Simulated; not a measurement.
# What other settings do to the phonons of Ta2C monolayer, part 2 of 2

Wanted: the effect of changed and faulty phonon settings on Ta2C monolayer.

DFT LDA, scalar-relativistic, plane waves, PAW.

So far, highest frequency on the path or at a solved wavevector (cm⁻¹): step 3 (response at finite wavevector) 731.

### Step 5. Test: coarser exchange-correlation grid

The change under test: coarser exchange-correlation grid. A coarse grid for exchange and correlation breaks translation symmetry slightly, which shows in the acoustic modes. Against the base run the input also has a 2×2×1 q mesh.

input.yaml reads:

```yaml
crystal:
  lattice:
    - [3.0382161745, 0.0, 0.0]
    - [-1.5191080873, 2.6311723893, 0.0]
    - [0.0, 0.0, 28.6]
  atoms:
    - { symbol: C, position: [0.0, 0.0, 0.3496503497] }
    - { symbol: Ta, position: [0.3333333333, 0.6666666667, 0.3915034032] }
    - { symbol: Ta, position: [0.6666666667, 0.3333333333, 0.3077972962] }
  periodic: [true, true, false]
kpoints:
  mp_grid: { grid: [18, 18, 1] }
hamiltonian:
  xc: lda
scf:
  occupations: { method: methfessel_paxton, width: 0.15 }
output:
  eigenvalues: true
phonons:
  method: dfpt
  qmesh: [2, 2, 1]
  temperatures: { t_max: 1000, t_step: 50 }
  qpath:
    path:
      - [0.0, 0.0, 0.0]
      - [0.5, 0.0, 0.0]
      - [0.33333333, 0.33333333, 0.0]
      - [0.0, 0.0, 0.0]
    npoints: 10
basis:
  xc_grid: 1
```

Launch:

```
$ dft run input.yaml --threads 8 --pin off --max-ram 14336MiB --backend cpu --events-out ev --progress --plain --runs-dir out
```

Numbers of over 12 decimals in the logs are rounded to 6 here.

Log:

```text
[...]
Crystal: 3 atoms, lattice volume = 228.630 Å³
Basis set: ecut = 420 eV, 4427 PW (Γ)
Bands: 19, of which v1, the nominal top of the filled ones, is band 15 counted from 1 (14 counted from 0)
Symmetry: 12 space group operations
k-points: 37 of 324 (irreducible under 6 space group operations, time reversal used)
[...]
SCF iter   1: F=—  HF=-19607.046751 eV  |F-HF|=—  |Δ(HF+E_count)|=         —  Δρ=4.95e-3  dr2=4.81e-2  ethr=1.77e-3  ⟨swp⟩=11.2  Hψ=5734  notcnv=0
[...]
SCF iter  10: F=-19607.036072 eV  HF=-19607.036072 eV  |F-HF|=7.28e-12  |Δ(HF+E_count)|=  5.78e-10  S|Δr|=    0.00e0  Δρ=4.57e-8  dr2=4.09e-12  ethr=1.00e-12  ⟨swp⟩=15.4  Hψ=7035  notcnv=0
SCF 1 converged in 10 iterations: F = -19607.036072 eV  dr2 = 4.09e-12
[...]
SCF converged after 10 iterations
[...]
Free energy (F): -19607.036072 eV
[...]
Internal energy: -19607.037505 eV  (E = F + TS)
E sigma→0 (E₀):  -19607.036430 eV
Entropy (-TS):   0.001433 eV (0.478 meV/atom)
Fermi energy:    -5.020611 eV
[...]
--- Band table (eV; the first three rows and the last of 37) ---
  k-point 0: bands = [... 11 lower, -9.3663, -6.7142, -5.8832, -5.6874, -5.1341, -5.1341, -3.1394, -3.1394]
  k-point 1: bands = [... 11 lower, -9.3475, -6.6670, -5.9673, -5.5986, -5.2416, -5.0536, -3.3396, -3.2041]
  k-point 2: bands = [... 11 lower, -9.3009, -6.5897, -6.1826, -5.5711, -5.3329, -4.8214, -3.5883, -3.2823]
  k-point 36: bands = [... 11 lower, -9.3332, -6.0485, -5.8973, -5.8973, -4.4976, -2.4804, -2.4804, -1.4009]
[...]
ASR residual: 1.158e-2 → 0.000e0 eV/Å²; symmetrization residual: 2.470e-4 eV/Å²
[...]
ASR residual per site (eV/Å²): 2.54e-3 1.88e-3 1.16e-2
  Γ frequencies (cm⁻¹): 0.00 0.00 0.00 129.03 129.03 206.42 628.56 692.17 692.17
--- Phonons (arbitrary-q DFPT): 2 irreducible q on the 2×2×1 mesh ---
[...]
interpolated dispersion: 31 rows × 9 modes
[...]
```

Elapsed: 59 s, on 8 threads of Arm Neoverse V2, shared host; peak memory 1.3 GiB.

Numbers from this step:

```yaml
sum_rule_residual_before_enforcement: 0.01158 eV/Å²
mean_frequency: 323.4 cm⁻¹
lowest_mode_on_the_q_mesh_acoustic_modes_at_gamma_apart: 116.0 cm⁻¹
```

Frequencies (cm⁻¹) solved at each irreducible wavevector; negative means imaginary. Frequencies by wavevector, by row:

| q in reciprocal lattice units | star | mode 1 | mode 2 | mode 3 | mode 4 | mode 5 | mode 6 | mode 7 | mode 8 | mode 9 |
| --- | --- | --- | --- | --- | --- | --- | --- | --- | --- | --- |
| 0 0 0 | 1 | 0 | 0 | 0 | 129 | 129 | 206.4 | 628.6 | 692.2 | 692.2 |
| 0 -0.5 0 | 3 | 116 | 146.8 | 148.1 | 150.5 | 175.2 | 200.4 | 624.3 | 714.7 | 731.3 |

Patterns of degenerate modes are one choice out of their space. Modes at Γ, with each element's share of the kinetic energy:

| mode | frequency (cm⁻¹) | symmetry | C % | Ta % |
| --- | --- | --- | --- | --- |
| 1 | 0.0 | acoustic | 3 | 97 |
| 2 | 0.0 | acoustic | 3 | 97 |
| 3 | 0.0 | acoustic | 3 | 97 |
| 4 | 129.0 | Eg | 0 | 100 |
| 5 | 129.0 | Eg | 0 | 100 |
| 6 | 206.4 | A1g | 0 | 100 |
| 7 | 628.6 | A2u | 97 | 3 |
| 8 | 692.2 | Eu | 97 | 3 |
| 9 | 692.2 | Eu | 97 | 3 |

With coarser exchange-correlation grid the modes at Γ move by less than 0.1 cm⁻¹.

### Step 6. Test: Methfessel-Paxton smearing 0.05 eV

The change under test: Methfessel-Paxton smearing 0.05 eV. Smearing changes how the states near the Fermi level or the gap screen a displacement. Against the base run the input also has a 2×2×1 q mesh.

input.yaml: that of step 5 with these lines changed.

```diff
@@ -15,3 +15,3 @@
 scf:
-  occupations: { method: methfessel_paxton, width: 0.15 }
+  occupations: { method: methfessel_paxton, width: 0.05 }
 output:
@@ -29,3 +29 @@
     npoints: 10
-basis:
-  xc_grid: 1
```

Log:

```text
Warning: crystal.symmetry: narrowed to the stabiliser of the run's FFT grids — unitary ops 12 → 6. A phonons.method: dfpt run fills in the rows of the dynamical matrix that it does not solve by its symmetry operations, which is exact only for operations that map its FFT grids onto themselves: filled in by any other, the frequencies could depend on the order in which like atoms are typed, or, by more than the grids' own error, on where the crystal sits among the grids' points. Excluded: 6 operations. The run can therefore solve more perturbations, solve them on more k-points, or both, and cost more. [rest of the remark cut]
Engine: dft, aarch64-unknown-linux-gnu
Pseudopotentials: kind: paw
Pseudopotential: C, paw, valence charge 4, recommended cutoff 420 eV (normal), C.paw
Pseudopotential: Ta, paw, valence charge 13, recommended cutoff 420 eV (normal), Ta.paw
Functional definition: SPW92
  exchange = slater_x
  correlation = pw_c
Crystal: 3 atoms, lattice volume = 228.630 Å³
Basis set: ecut = 420 eV, 4427 PW (Γ), exchange–correlation on 48×48×384 points (8 copies of the dense FFT grid, shifted against one another)
Bands: 19, of which v1, the nominal top of the filled ones, is band 15 counted from 1 (14 counted from 0)
Symmetry: 12 space group operations
k-points: 37 of 324 (irreducible under 6 space group operations, time reversal used)
Non-local potential: C, projectors of the file, l = 0: 2, l = 1: 2, l = 2: 1
Non-local potential: Ta, projectors of the file, l = 0: 3, l = 1: 2, l = 2: 2, l = 3: 1
PAW form: soft (Blöchl's): semilocal exchange-correlation on the pseudo side does not see the compensation charge
PAW frozen core: C, regenerated for the run's functional, and the local potential with it (the file was generated under x = pbe(κ = 0.804, μ = 0.219515), c = pbe(β = 0.066725))
PAW frozen core: Ta, regenerated for the run's functional, and the local potential with it (the file was generated under x = pbe(κ = 0.804, μ = 0.219515), c = pbe(β = 0.066725))
PAW one-centre angular grid: C, 110 points (default); XC on 64 Gauss nodes
PAW one-centre angular grid: Ta, 590 points (default); XC on 64 Gauss nodes
Initial density: superposition of atomic densities (neutral atoms: chi_scale 0, normalization atom), corrected by the library's trained network
Initial wavefunctions: pseudopotential atomic-orbital guess
Functional: x = slater, c = lda
SCF iter   1: F=—  HF=-19607.048864 eV  |F-HF|=—  |Δ(HF+E_count)|=         —  Δρ=4.85e-3  dr2=4.71e-2  ethr=1.77e-3  ⟨swp⟩=12.4  Hψ=5960  notcnv=0
preconditioner: auto → LDOS  [insulator: Δε(μ)=0.046 eV  Ē_g=6.526 eV  σ=0.050 eV  W_gap=0.52  n_scr=16 (ndim 8)  ℏωp=9.2 eV  f_vac=0.744  D(μ)=0.88/eV (n_scr^D=6)  ε∞_Penn≈3.0  β→1.0]
SCF iter   2: F=—  HF=-19607.040426 eV  |F-HF|=—  |Δ(HF+E_count)|=   8.44e-3  S|Δr|=    0.00e0  Δρ=1.63e-3  dr2=1.94e-2  ethr=1.57e-4  ⟨swp⟩=4.1  Hψ=2068  notcnv=0
SCF iter   3: F=—  HF=-19607.038232 eV  |F-HF|=—  |Δ(HF+E_count)|=   2.19e-3  S|Δr|=    0.00e0  Δρ=9.67e-4  dr2=4.58e-3  ethr=6.45e-5  ⟨swp⟩=3.3  Hψ=1522  notcnv=0
SCF iter   4: F=—  HF=-19607.037568 eV  |F-HF|=—  |Δ(HF+E_count)|=   6.64e-4  S|Δr|=    0.00e0  Δρ=2.96e-4  dr2=2.33e-4  ethr=1.53e-5  ⟨swp⟩=3.0  Hψ=1275  notcnv=0
SCF iter   5: F=—  HF=-19607.037538 eV  |F-HF|=—  |Δ(HF+E_count)|=   3.03e-5  S|Δr|=    0.00e0  Δρ=8.78e-5  dr2=1.69e-5  ethr=7.76e-7  ⟨swp⟩=3.7  Hψ=1528  notcnv=0
SCF iter   6: F=—  HF=-19607.037542 eV  |F-HF|=—  |Δ(HF+E_count)|=   4.44e-6  S|Δr|=    0.00e0  Δρ=2.38e-5  dr2=1.72e-6  ethr=5.64e-8  ⟨swp⟩=4.0  Hψ=1645  notcnv=0
SCF iter   7: F=—  HF=-19607.037659 eV  |F-HF|=—  |Δ(HF+E_count)|=   1.17e-4  S|Δr|=    0.00e0  Δρ=4.81e-6  dr2=5.13e-8  ethr=5.74e-9  ⟨swp⟩=3.8  Hψ=1586  notcnv=0
SCF iter   8: F=—  HF=-19607.037659 eV  |F-HF|=—  |Δ(HF+E_count)|=   7.75e-8  S|Δr|=    0.00e0  Δρ=1.11e-6  dr2=4.21e-9  ethr=1.71e-10  ⟨swp⟩=4.1  Hψ=1675  notcnv=0
SCF iter   9: F=—  HF=-19607.037659 eV  |F-HF|=—  |Δ(HF+E_count)|=   6.53e-9  S|Δr|=    0.00e0  Δρ=3.26e-7  dr2=2.47e-10  ethr=1.40e-11  ⟨swp⟩=3.9  Hψ=1586  notcnv=0
SCF iter  10: F=-19607.037659 eV  HF=-19607.037659 eV  |F-HF|=9.09e-11  |Δ(HF+E_count)|=  6.51e-10  S|Δr|=    0.00e0  Δρ=4.84e-8  dr2=3.18e-12  ethr=1.00e-12  ⟨swp⟩=14.1  Hψ=7117  notcnv=0
SCF 1 converged in 10 iterations: F = -19607.037659 eV  dr2 = 3.18e-12
[...]
phonons: the bands overlap, so this run is a metal and interpolates without the dipole-dipole term. If the crystal is really an insulator or semiconductor, its LO-TO splitting is missing
NSCF: frozen V_eff on 37 k-points
WARN: eigensolver did not converge in 8 slots of this pass, the one above among them; of largest residual over every band (k=33): 1 band(s) unlocked (lowest unlocked band 18, counted from 0; max residual 1.58e-4 eV among the unlocked bands, 1.58e-4 eV over every band); of lowest unlocked band (k=6): band 18
NSCF: frozen V_eff on 91 k-points
DFPT response loops at q = (0, 0, 0) (fractional): preconditioner auto → none (partly filled bands, converged f_vac=0.743); β = 0.50; Broyden in place of MSR1
NSCF: frozen V_eff on 182 k-points
DFPT response loops at q = (0, -0.5, 0) (fractional): mixed as the last ones told, above
```

Run time: 60 s. Hardware: 8 threads; peak memory 1.4 GiB.

The run was cut off at the time limit after its SCF cycle had converged; no result of it is taken.

The program's message: “Warning: render”

### Step 7. Summary of results

```json
{
 "highest optical mode at the zone centre (no LO-TO term), base": "692 cm⁻¹",
 "lowest optical zone-centre mode, base": "129 cm⁻¹",
 "highest optical mode at the zone centre (no LO-TO term), coarser exchange-correlation grid": "692 cm⁻¹",
 "lowest optical zone-centre mode, coarser exchange-correlation grid": "129 cm⁻¹"
}
```

In words: With one atom moved the run was stopped at its time limit after 72 s, which says nothing on the setting. With coarser exchange-correlation grid the modes at Γ move by less than 0.1 cm⁻¹. With Methfessel-Paxton smearing 0.05 eV the run was stopped at its time limit after 60 s, which says nothing on the setting. With no gap, or one that is small against the smearing, the frequencies hang on the k mesh and the smearing, most of all near Kohn anomalies. In a sheet or slab the interpolated bending branch near Γ is rough, since the rotational sum rule isn't imposed. Spin-orbit coupling is left out, which can matter for the heavy elements here. A phonon run warned that its eigensolver left some bands unconverged in a pass. The starting cell was built on a prototype and not taken from a measurement. These are harmonic frequencies at zero temperature: anharmonic shifts, linewidths and thermal expansion are left out.

[Logs are printed without paths, hosts, clocks, repeated set-up lines and the standing remarks that a program may print on its own settings, such as how far it seeks lower states.]

[Hosts, paths, dates, database ids (printed as entryN), source tags and the programs' standing remarks are cut or masked in the printed files.]
